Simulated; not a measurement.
# Pd(110) / 4.0 Å vacuum / Pt(110): current against voltage

Do two unlike metals across vacuum rectify? Test case: Pd(110) / 4.0 Å vacuum / Pt(110).

Program: an electronic-structure code. Level of theory: plane-wave DFT, PBE, PAW files; density and current solved under bias between two reservoirs (Landauer), atoms on ideal sites; PAW set soft_1, in the first sound run; inputs show where later runs differ. Results are calculated unless marked as measured.

## (1) Starting point

The cell holds 34 atoms: 17 Pd and 17 Pt. Cell: a = 2.751 Å, b = 3.890 Å, c = 62.556 Å, α = 90.0°, β = 90.0°, γ = 90.0°. It derives from Pd and Pt. Regions: left lead, 17 atoms (17 Pd); right lead, 17 atoms (17 Pt). Vacuum lies along c.

## (2) Current against voltage

The density is solved on a 7×5 mesh with one point along the slab's normal, since vacuum closes the cell; the transmission takes a finer 16×12 mesh, because tunnelling weighs small parts of the zone. The current is taken at 300 K, and the energy step of 0.036 eV resolves that Fermi function; the density is filled with the wider smearing of 0.1 eV, which the coarser mesh needs. The outer part of each lead acts as a reservoir. Both signs of the bias are run because the two electrodes differ.

Contents of input.yaml:

```yaml
crystal:
  lattice:
    - [2.7505039575, 0.0, 0.0]
    - [0.0, 3.8898, 0.0]
    - [0.0, 0.0, 62.5556011232]
  atoms:
    - { symbol: Pd, position: [0.0, 0.0, 0.1119004513] }
    - { symbol: Pd, position: [0.5, 0.5, 0.1338849252] }
    - { symbol: Pd, position: [0.0, 0.0, 0.1558693991] }
    - { symbol: Pd, position: [0.5, 0.5, 0.177853873] }
    - { symbol: Pd, position: [0.0, 0.0, 0.1998383469] }
    - { symbol: Pd, position: [0.5, 0.5, 0.2218228207] }
    - { symbol: Pd, position: [0.0, 0.0, 0.2438072946] }
    - { symbol: Pd, position: [0.5, 0.5, 0.2657917685] }
    - { symbol: Pd, position: [0.0, 0.0, 0.2877762424] }
    - { symbol: Pd, position: [0.5, 0.5, 0.3097607162] }
    - { symbol: Pd, position: [0.0, 0.0, 0.3317451901] }
    - { symbol: Pd, position: [0.5, 0.5, 0.353729664] }
    - { symbol: Pd, position: [0.0, 0.0, 0.3757141379] }
    - { symbol: Pd, position: [0.5, 0.5, 0.3976986117] }
    - { symbol: Pd, position: [0.0, 0.0, 0.4196830856] }
    - { symbol: Pd, position: [0.5, 0.5, 0.4416675595] }
    - { symbol: Pd, position: [0.0, 0.0, 0.4636520334] }
    - { symbol: Pt, position: [0.0, 0.0, 0.5275951484] }
    - { symbol: Pt, position: [0.5, 0.5, 0.5501266734] }
    - { symbol: Pt, position: [0.0, 0.0, 0.5726581985] }
    - { symbol: Pt, position: [0.5, 0.5, 0.5951897235] }
    - { symbol: Pt, position: [0.0, 0.0, 0.6177212485] }
    - { symbol: Pt, position: [0.5, 0.5, 0.6402527735] }
    - { symbol: Pt, position: [0.0, 0.0, 0.6627842985] }
    - { symbol: Pt, position: [0.5, 0.5, 0.6853158235] }
    - { symbol: Pt, position: [0.0, 0.0, 0.7078473485] }
    - { symbol: Pt, position: [0.5, 0.5, 0.7303788736] }
    - { symbol: Pt, position: [0.0, 0.0, 0.7529103986] }
    - { symbol: Pt, position: [0.5, 0.5, 0.7754419236] }
    - { symbol: Pt, position: [0.0, 0.0, 0.7979734486] }
    - { symbol: Pt, position: [0.5, 0.5, 0.8205049736] }
    - { symbol: Pt, position: [0.0, 0.0, 0.8430364986] }
    - { symbol: Pt, position: [0.5, 0.5, 0.8655680236] }
    - { symbol: Pt, position: [0.0, 0.0, 0.8880995487] }
kpoints:
  mp_grid: { grid: [7, 5, 1] }
hamiltonian:
  xc: pbe
  pseudopotentials: { kind: paw, paw: { folder: soft_1 } }
scf:
  occupations: { method: fermi_dirac, width: 0.1 }
  max_iter: 80
output:
  current_voltage:
    leads: [[7, 9], [24, 26]]
    bias: [0.5, -0.5, 1.0, -1.0]
    kmesh: [16, 12]
    de: 0.036
    electrode_ends: [16, 17]
  write_potential: true
  write_density: true
  volumetric_format: npy
  elf: true
```

The run is started by

```sh
> dft run input.yaml --threads 4 --pin off --max-ram 15360MiB --backend cpu --events-out ev --progress --plain --runs-dir out
```

Numbers of over 12 decimals in the logs are rounded to 6 here.

What it wrote:

```text
Engine: dft, aarch64-unknown-linux-gnu
Pseudopotentials: kind: paw
Pseudopotential: Pd, paw, valence charge 18, recommended cutoff 420 eV (normal), soft_1/Pd.paw
Pseudopotential: Pt, paw, valence charge 18, recommended cutoff 420 eV (normal), soft_1/Pt.paw
Functional definition: PBE
  parameter kappa = 0.804
  parameter beta = 0.066725
  exchange = pbe_x(kappa = kappa, mu = beta*pi^2/3)
  correlation = pbe_c(beta = beta)
Crystal: 34 atoms, lattice volume = 669.277 Å³
Basis set: ecut = 420 eV, 13109 PW (Γ)
Bands: 368, of which v1, the nominal top of the filled ones, is band 306 counted from 1 (305 counted from 0)
Symmetry: 4 space group operations
Space group: Pmm2 (ITA 25), of the structure as read, at distance tolerance 8.7e-5 Å
k-points: 12 of 35
Non-local potential: Pd, projectors of the file, l = 0: 2, l = 1: 2, l = 2: 2, l = 3: 1
Non-local potential: Pt, projectors of the file, l = 0: 3, l = 1: 2, l = 2: 2, l = 3: 1
PAW form: soft (Blöchl's): semilocal exchange-correlation on the pseudo side does not see the compensation charge
PAW one-centre angular grid: Pd, 590 points (default); XC on 64 Gauss nodes
PAW one-centre angular grid: Pt, 590 points (default); XC on 64 Gauss nodes
Initial density: superposition of atomic densities (neutral atoms: chi_scale 0, normalization atom)
Initial wavefunctions: pseudopotential atomic-orbital guess
Functional: x = pbe(κ = 0.804, μ = 0.219515), c = pbe(β = 0.066725)
SCF iter   1: F=—  HF=-331499.541078 eV  |F-HF|=—  |Δ(HF+E_count)|=         —  Δρ=1.77e-1  dr2=1.91e4  ethr=3.10e-3  ⟨swp⟩=6.0  Hψ=16319  notcnv=0  defer=118
preconditioner: auto → LDOS  [metal: Δε(μ)=0.007 eV  Ē_g=7.933 eV  σ=0.100 eV  W_gap=0.02  n_scr=196 (ndim 8)  ℏωp=26.5 eV  f_vac=0.220  D(μ)=30.78/eV (n_scr^D=280)  β→1.0]
SCF iter   2: F=—  HF=-331504.712369 eV  |F-HF|=—  |Δ(HF+E_count)|=    5.17e0  Δρ=1.78e-1  dr2=8.22e3  ethr=3.10e-3  ⟨swp⟩=3.1  Hψ=11304  notcnv=0  defer=351
SCF iter   3: F=—  HF=-331458.483773 eV  |F-HF|=—  |Δ(HF+E_count)|=    4.62e1  Δρ=4.71e-2  dr2=3.70e3  ethr=3.10e-3  ⟨swp⟩=3.3  Hψ=9760  notcnv=0  defer=410
SCF iter   4: F=—  HF=-331455.708811 eV  |F-HF|=—  |Δ(HF+E_count)|=    2.77e0  Δρ=1.68e-2  dr2=1.80e2  ethr=3.10e-3  ⟨swp⟩=1.7  Hψ=5125  notcnv=0  defer=407
SCF iter   5: F=—  HF=-331455.615106 eV  |F-HF|=—  |Δ(HF+E_count)|=   9.37e-2  Δρ=1.14e-2  dr2=1.21e2  ethr=3.10e-3  ⟨swp⟩=1.7  Hψ=4023  notcnv=0  defer=407
SCF iter   6: F=—  HF=-331455.557857 eV  |F-HF|=—  |Δ(HF+E_count)|=   5.72e-2  Δρ=3.12e-3  dr2=1.02e0  ethr=3.10e-3  ⟨swp⟩=1.2  Hψ=5095  notcnv=0  defer=403
SCF iter   7: F=—  HF=-331455.505016 eV  |F-HF|=—  |Δ(HF+E_count)|=   5.28e-2  Δρ=3.02e-3  dr2=9.21e0  ethr=1.67e-4  ⟨swp⟩=2.0  Hψ=5806  notcnv=0  defer=408
SCF iter   8: F=—  HF=-331455.498688 eV  |F-HF|=—  |Δ(HF+E_count)|=   6.33e-3  Δρ=8.01e-4  dr2=1.52e-1  ethr=1.67e-4  ⟨swp⟩=1.4  Hψ=4141  notcnv=0  defer=408
SCF iter   9: F=—  HF=-331455.497878 eV  |F-HF|=—  |Δ(HF+E_count)|=   8.10e-4  Δρ=4.67e-4  dr2=3.25e-2  ethr=2.48e-5  ⟨swp⟩=1.2  Hψ=4335  notcnv=0  defer=408
SCF iter  10: F=—  HF=-331455.497883 eV  |F-HF|=—  |Δ(HF+E_count)|=   4.73e-6  Δρ=2.53e-4  dr2=7.42e-3  ethr=5.32e-6  ⟨swp⟩=1.3  Hψ=4193  notcnv=0  defer=408
SCF iter  11: F=—  HF=-331455.497896 eV  |F-HF|=—  |Δ(HF+E_count)|=   1.29e-5  Δρ=1.28e-4  dr2=8.54e-3  ethr=1.21e-6  ⟨swp⟩=1.2  Hψ=4340  notcnv=0  defer=408
SCF iter  12: F=—  HF=-331455.497924 eV  |F-HF|=—  |Δ(HF+E_count)|=   2.85e-5  Δρ=7.83e-5  dr2=2.92e-3  ethr=1.21e-6  ⟨swp⟩=1.0  Hψ=4008  notcnv=0  defer=408
SCF iter  13: F=—  HF=-331455.497937 eV  |F-HF|=—  |Δ(HF+E_count)|=   1.33e-5  Δρ=2.40e-5  dr2=2.54e-4  ethr=4.77e-7  ⟨swp⟩=1.1  Hψ=4010  notcnv=0  defer=408
SCF iter  14: F=—  HF=-331455.497910 eV  |F-HF|=—  |Δ(HF+E_count)|=   2.73e-5  Δρ=9.88e-6  dr2=8.20e-6  ethr=4.16e-8  ⟨swp⟩=1.7  Hψ=4733  notcnv=0  defer=408
SCF iter  15: F=—  HF=-331455.497315 eV  |F-HF|=—  |Δ(HF+E_count)|=   5.95e-4  Δρ=1.08e-5  dr2=3.68e-6  ethr=1.34e-9  ⟨swp⟩=2.1  Hψ=6171  notcnv=0  defer=408
SCF iter  16: F=—  HF=-331455.497315 eV  |F-HF|=—  |Δ(HF+E_count)|=   2.26e-7  Δρ=4.08e-6  dr2=3.36e-7  ethr=6.01e-10  ⟨swp⟩=1.8  Hψ=4450  notcnv=0  defer=408
SCF iter  17: F=-331455.497315 eV  HF=-331455.497315 eV  |F-HF|=2.03e-8  |Δ(HF+E_count)|=   2.08e-8  Δρ=1.24e-6  dr2=2.18e-8  ethr=1.63e-11  ⟨swp⟩=13.1  Hψ=18710  notcnv=0
SCF 1 converged in 17 iterations: F = -331455.497315 eV  dr2 = 2.18e-8
  greatest PAW one-centre occupation: 1.000 electrons in one spin orbital (limit 2), on the Pt atom at site 26 (counted from 0), in its partial waves of l = 0
bias +0 V, iteration  1: dr2 5.13e-1 eV, mean Fermi level 15.0818 eV
bias +0 V, iteration  2: dr2 2.97e-2 eV, mean Fermi level 15.0800 eV
bias +0 V, iteration  3: dr2 1.85e-2 eV, mean Fermi level 15.0846 eV
bias +0 V, iteration  4: dr2 1.95e-3 eV, mean Fermi level 15.0825 eV
bias +0 V, iteration  5: dr2 1.14e-3 eV, mean Fermi level 15.0833 eV
bias +0 V, iteration  6: dr2 7.73e-5 eV, mean Fermi level 15.0831 eV
bias +0 V, iteration  7: dr2 4.06e-5 eV, mean Fermi level 15.0832 eV
bias +0 V, iteration  8: dr2 1.93e-5 eV, mean Fermi level 15.0830 eV
bias +0 V, iteration  9: dr2 3.15e-6 eV, mean Fermi level 15.0831 eV
bias +0 V, iteration 10: dr2 2.58e-7 eV, mean Fermi level 15.0831 eV
bias +0 V, iteration 11: dr2 7.25e-8 eV, mean Fermi level 15.0831 eV
bias +0.5 V, iteration  1: dr2 2.28e3 eV, mean Fermi level 15.1263 eV
bias +0.5 V, iteration  2: dr2 4.89e2 eV, mean Fermi level 15.0795 eV
bias +0.5 V, iteration  3: dr2 1.86e1 eV, mean Fermi level 15.0909 eV
bias +0.5 V, iteration  4: dr2 2.89e0 eV, mean Fermi level 15.0884 eV
bias +0.5 V, iteration  5: dr2 2.59e-2 eV, mean Fermi level 15.0877 eV
bias +0.5 V, iteration  6: dr2 5.24e-2 eV, mean Fermi level 15.0870 eV
bias +0.5 V, iteration  7: dr2 9.25e-3 eV, mean Fermi level 15.0868 eV
bias +0.5 V, iteration  8: dr2 2.67e-4 eV, mean Fermi level 15.0869 eV
bias +0.5 V, iteration  9: dr2 1.47e-4 eV, mean Fermi level 15.0871 eV
bias +0.5 V, iteration 10: dr2 3.51e-5 eV, mean Fermi level 15.0870 eV
bias +0.5 V, iteration 11: dr2 4.73e-6 eV, mean Fermi level 15.0870 eV
bias +0.5 V, iteration 12: dr2 8.06e-7 eV, mean Fermi level 15.0870 eV
bias +0.5 V, iteration 13: dr2 8.71e-8 eV, mean Fermi level 15.0870 eV
bias -0.5 V, iteration  1: dr2 7.58e-2 eV, mean Fermi level 15.0804 eV
bias -0.5 V, iteration  2: dr2 1.85e-2 eV, mean Fermi level 15.0817 eV
bias -0.5 V, iteration  3: dr2 1.18e-2 eV, mean Fermi level 15.0812 eV
bias -0.5 V, iteration  4: dr2 7.24e-4 eV, mean Fermi level 15.0813 eV
bias -0.5 V, iteration  5: dr2 1.46e-4 eV, mean Fermi level 15.0812 eV
bias -0.5 V, iteration  6: dr2 4.13e-5 eV, mean Fermi level 15.0813 eV
bias -0.5 V, iteration  7: dr2 1.62e-5 eV, mean Fermi level 15.0812 eV
bias -0.5 V, iteration  8: dr2 2.54e-7 eV, mean Fermi level 15.0813 eV
bias -0.5 V, iteration  9: dr2 2.80e-7 eV, mean Fermi level 15.0813 eV
bias -0.5 V, iteration 10: dr2 1.38e-8 eV, mean Fermi level 15.0813 eV
bias +1 V, iteration  1: dr2 3.10e0 eV, mean Fermi level 15.0929 eV
bias +1 V, iteration  2: dr2 1.63e1 eV, mean Fermi level 15.0894 eV
bias +1 V, iteration  3: dr2 1.20e0 eV, mean Fermi level 15.0921 eV
bias +1 V, iteration  4: dr2 4.63e-2 eV, mean Fermi level 15.0924 eV
bias +1 V, iteration  5: dr2 1.51e-2 eV, mean Fermi level 15.0925 eV
bias +1 V, iteration  6: dr2 8.32e-3 eV, mean Fermi level 15.0923 eV
[...]
bias -1 V, iteration  7: dr2 2.45e-3 eV, mean Fermi level 15.0787 eV
bias -1 V, iteration  8: dr2 5.73e-4 eV, mean Fermi level 15.0788 eV
bias -1 V, iteration  9: dr2 2.36e-4 eV, mean Fermi level 15.0788 eV
bias -1 V, iteration 10: dr2 2.09e-4 eV, mean Fermi level 15.0788 eV
bias -1 V, iteration 11: dr2 7.62e-5 eV, mean Fermi level 15.0788 eV
bias -1 V, iteration 12: dr2 4.57e-6 eV, mean Fermi level 15.0788 eV
bias -1 V, iteration 13: dr2 8.40e-6 eV, mean Fermi level 15.0788 eV
bias -1 V, iteration 14: dr2 4.57e-6 eV, mean Fermi level 15.0788 eV
bias -1 V, iteration 15: dr2 2.33e-6 eV, mean Fermi level 15.0787 eV
bias -1 V, iteration 16: dr2 1.85e-6 eV, mean Fermi level 15.0787 eV
bias -1 V, iteration 17: dr2 4.16e-7 eV, mean Fermi level 15.0787 eV
bias -1 V, iteration 18: dr2 5.92e-8 eV, mean Fermi level 15.0788 eV
transmission: 234 of 2331 steps passed
transmission: 468 of 2331 steps passed
[...]
transmission: 2457 of 2457 steps passed
WARN: The output density's exchange-correlation potential varies sharply where the density is thin. Do not read a vacuum level from v_tot or v_xc, or from such a field of the output density. On a cell that repeats whose density bears no net charge and no dipole along the vacuum's axis use v_es (v_loc + v_h of the components); under efield.dipole_correction with no amplitude use v_es + v_field, which holds any externa [...]
SCF converged after 17 iterations
Free energy (F): -331455.497315 eV
Harris-Foulkes:  -331455.497315 eV  (|F-HF|=2.03e-8)
Internal energy: -331453.419006 eV  (E = F + TS)
E sigma→0 (E₀):  -331454.458160 eV
Entropy (-TS):   -2.078309 eV (-61.127 meV/atom)
Fermi energy:    15.076592 eV
--- Per-component energies (eV) ---
  E_band       = -8443.785959
  E_kinetic    = 17779.487307
  E_local      = -1179883.363086  (includes V_loc(G=0)·N_el)
  E_nonlocal   = 9769.961113
  E_hartree    = 582065.892199
  E_xc         = -6302.191461
  E_vxc        = -7588.298857  (∫ρ·V_xc dr)
  E_paw        = -226012.127228  (= ΣΔE_a)
  E_vpaw       = -12653.359905  (= ΣTr[D̂ρ^β])
  E_aug_tail   = 0.023888  (compensation charges beyond the density's cutoff)
  E_ewald      = 471128.898263
  E_smearing   = -2.078309  (= −TS)
  E_closure    = 0.000000  (closes the sum)
  Σ components = -331455.497315   (vs F -331455.497315, Δ=0.00e0)
--- Band table (eV; the first three rows and the last of 12) ---
  k-point 0: bands = [... 302 lower, 14.8281, 14.8881, 14.9065, 14.9271, 14.9420, 14.9721, 15.0425, 15.0847, ... 58 higher]
  k-point 1: bands = [... 302 lower, 14.7987, 14.8489, 14.8515, 14.8806, 14.8894, 14.9643, 15.0019, 15.0253, ... 58 higher]
  k-point 2: bands = [... 302 lower, 14.7698, 14.7952, 14.8006, 14.8174, 14.8200, 14.8304, 14.8416, 14.9027, ... 58 higher]
  k-point 11: bands = [... 302 lower, 15.1479, 15.1730, 15.1962, 15.2397, 15.2644, 15.5473, 15.5870, 16.2435, ... 58 higher]
--- Current–voltage curve ---
  leads      : [7, 9] from 7.00 to 29.00 and [24, 26] from 33.00 to 55.56 Å, reservoirs outside 21.00 and 41.20
  electrodes : end at 29.00 and 33.00 Å
  density    : 413 bands, filled at a thermal energy of 1.000e-1 eV; current at 300 K
  bias (V)   current (A)   every other point   every other energy   edges, levels   drop (V)   electrons moved   misfit (meV)   iterations
        +0      0.0000e0            0.0000e0             0.0000e0        0.0000e0     +0.000            0.00e0           63.1   11
      +0.5     1.2342e-5           1.1976e-5            1.2302e-5       5.7707e-7     +0.467           1.11e-2           65.0   13
      -0.5    -1.2643e-5          -1.2408e-5           -1.2656e-5       2.3465e-7     -0.464          -1.03e-2           64.0   10
        +1     2.2644e-5           2.2184e-5            2.2652e-5       3.6188e-7     +0.944           2.37e-2           64.5   17
        -1    -2.4334e-5          -2.3839e-5           -2.4355e-5       1.3717e-7     -0.941          -2.21e-2           64.5   18
  At 0 V the conductance is 3.3537e-5 S, 3.1346e14 S/m².
```

It took 89 min on 4 threads of Arm Neoverse V1, shared host; peak memory 7.1 GiB.

This step gave:

| Property | Result |
| --- | --- |
| free energy | -331455.4973 eV |
| energy at zero smearing | -331454.4582 eV |
| Fermi energy | 15.08 eV |
| conductance at 0 V | 3.13e14 S/m² |
| conductance at 0 V per cell | 0.4328 G₀ |
| current at 0.5 V | 1.23e-5 A |
| voltage drop at 0.5 V | 0.4666 V |
| current at -0.5 V | -1.26e-5 A |
| voltage drop at -0.5 V | -0.4645 V |
| current at 1 V | 2.26e-5 A |
| voltage drop at 1 V | 0.9437 V |
| current at -1 V | -2.43e-5 A |
| voltage drop at -1 V | -0.9413 V |
| cell area | 10.70 Å² |
| I/V at the lowest positive bias, per cell | 0.3186 G₀ |

Cell area 10.699 Å². Current through one cell, I against bias:

```
bias (V)  current through one cell, I (μA)
  -1.000                             -24.3
  -0.500                             -12.6
   0.000                                 0
   0.500                              12.3
   1.000                              22.6
```

Curves for up to five of the biases; the window between the two Fermi levels is ±V/2. The transmission per spin, zone mean by energy, zero at the mean Fermi level; read off at these points:

```
energy (eV)    0 V  0.5 V  -0.5 V    1 V   -1 V
     -0.792      -      -       -  0.273  0.343
     -0.720      -      -       -  0.297  0.380
     -0.648      -      -       -  0.313  0.386
     -0.540      -  0.406   0.476  0.314  0.353
     -0.468      -  0.447   0.516  0.285  0.319
     -0.396      -  0.403   0.542  0.253  0.295
     -0.324      -  0.434   0.491  0.258  0.282
     -0.252  0.628  0.407   0.395  0.270  0.298
     -0.144  0.601  0.325   0.361  0.273  0.311
     -0.072  0.552  0.349   0.373  0.296  0.310
      0.000  0.411  0.336   0.322  0.296  0.333
      0.072  0.344  0.320   0.296  0.306  0.340
      0.144  0.335  0.279   0.283  0.323  0.337
      0.252  0.263  0.233   0.257  0.336  0.341
      0.324      -  0.230   0.249  0.332  0.322
      0.396      -  0.237   0.249  0.309  0.307
      0.468      -  0.242   0.255  0.248  0.285
      0.540      -  0.251   0.262  0.239  0.249
      0.648      -      -       -  0.246  0.269
      0.720      -      -       -  0.255  0.275
      0.792      -      -       -  0.249  0.284
```

Open channels of the leads at 0 V, zone mean against energy, zero at the Fermi level:

```
energy (eV)  channels left  channels right
     -0.288           3.25            3.18
     -0.252           3.34            3.23
     -0.216           3.30            3.11
     -0.180           3.17            3.18
     -0.144           3.28            3.12
     -0.108           2.98            3.06
     -0.072           2.77            3.01
     -0.036           2.58            2.83
      0.000           2.15            2.69
      0.036           1.97            2.64
      0.072           1.72            2.39
      0.108           1.66            2.22
      0.144           1.58            2.06
      0.180           1.53            1.95
      0.216           1.23            1.83
      0.252           1.22            1.77
      0.288          0.943            1.60
```

The Hartree potential energy less that at 0 V, planar mean by z:

```
z (Å)  0.5 V (eV)  -0.5 V (eV)  1 V (eV)  -1 V (eV)
  2.5       0.115       -0.112     0.231     -0.216
  5.0       0.222       -0.220     0.447     -0.433
  7.5       0.253       -0.251     0.508     -0.503
 10.0       0.253       -0.251     0.508     -0.502
 12.5       0.251       -0.248     0.504     -0.496
 15.0       0.247       -0.244     0.496     -0.489
 17.5       0.241       -0.240     0.484     -0.482
 20.0       0.234       -0.235     0.473     -0.478
 22.5       0.237       -0.235     0.477     -0.479
 25.0       0.234       -0.235     0.472     -0.481
 27.5       0.229       -0.229     0.463     -0.470
 30.0       0.144       -0.154     0.307     -0.330
 32.5      -0.211        0.194    -0.439      0.408
 35.0      -0.222        0.220    -0.462      0.449
 37.5      -0.227        0.226    -0.465      0.457
 40.0      -0.232        0.231    -0.470      0.465
 42.5      -0.232        0.230    -0.468      0.463
 45.0      -0.235        0.234    -0.470      0.470
 47.5      -0.240        0.241    -0.479      0.483
 50.0      -0.243        0.245    -0.486      0.491
 52.5      -0.245        0.247    -0.489      0.494
 55.0      -0.245        0.247    -0.489      0.494
 57.5      -0.215        0.220    -0.432      0.442
 60.0      -0.108        0.113    -0.218      0.230
 62.5     0.00229      0.00174   0.00399    0.00994
```

Electrostatic potential energy in the ca plane at fractional y = 0.000, with atoms of Pd and Pt within 0.2 Å of it. With pseudopotentials it is smooth inside the atoms' cores, unlike the true potential.

Ten even steps from '0' (-59 eV) to '9' (20 eV), each cell a mean:
```
20158984102699730148999996200379851004898400
54479997445899864469999998523689974236999632
87899999878999987889999999877899997778999877
99999999999999999999999999999999999999999999
98899999889999998899999999988999998889999988
65689998656899975679999998644799985457999754
32258985223799742258999997311489962015898510
20048984002699620037999995100279840003897300
```
Columns run along c (16.0 Å, from fractional 0.37 to 0.62 of the cell; values clipped at the 3rd and 97th percentile), rows up along a (2.8 Å). Atoms in or near the plane, at fractional coordinates: Pd at (0.38, 0.00), Pd at (0.42, 0.00), Pd at (0.46, 0.00), Pt at (0.53, 0.00), Pt at (0.57, 0.00), Pt at (0.62, 0.00).

ELF in the ca plane at fractional y = 0.000, with atoms of Pd and Pt within 0.2 Å of it. It is the smooth field of the valence electrons, not physical close to the nuclei.

Ten even steps from '0' (0.05) to '9' (0.60), each cell a mean:
```
64564246546522564474100247999853379998434899
76652225667422466663100235888742358886333688
44432223444222234432100134555321235553222355
22222122222211222221000123443321123433111334
23322122332211223322100134444321134443212344
66642224666322356653100135777532247775323577
75663236657522575574100246999853379998434799
53464246435623553364100247999853389998434899
```
Columns run along c (16.0 Å, from fractional 0.37 to 0.62 of the cell), rows up along a (2.8 Å). Atoms in or near the plane, at fractional coordinates: Pd at (0.38, 0.00), Pd at (0.42, 0.00), Pd at (0.46, 0.00), Pt at (0.53, 0.00), Pt at (0.57, 0.00), Pt at (0.62, 0.00).

(Part 1 of 2 ends here.)

[Logs are printed without paths, hosts, clocks, repeated set-up lines and the standing remarks that a program may print on its own settings, such as how far it seeks lower states.]

[Hosts, paths, dates, database ids (printed as entryN), source tags and the programs' standing remarks are cut or masked in the printed files.]
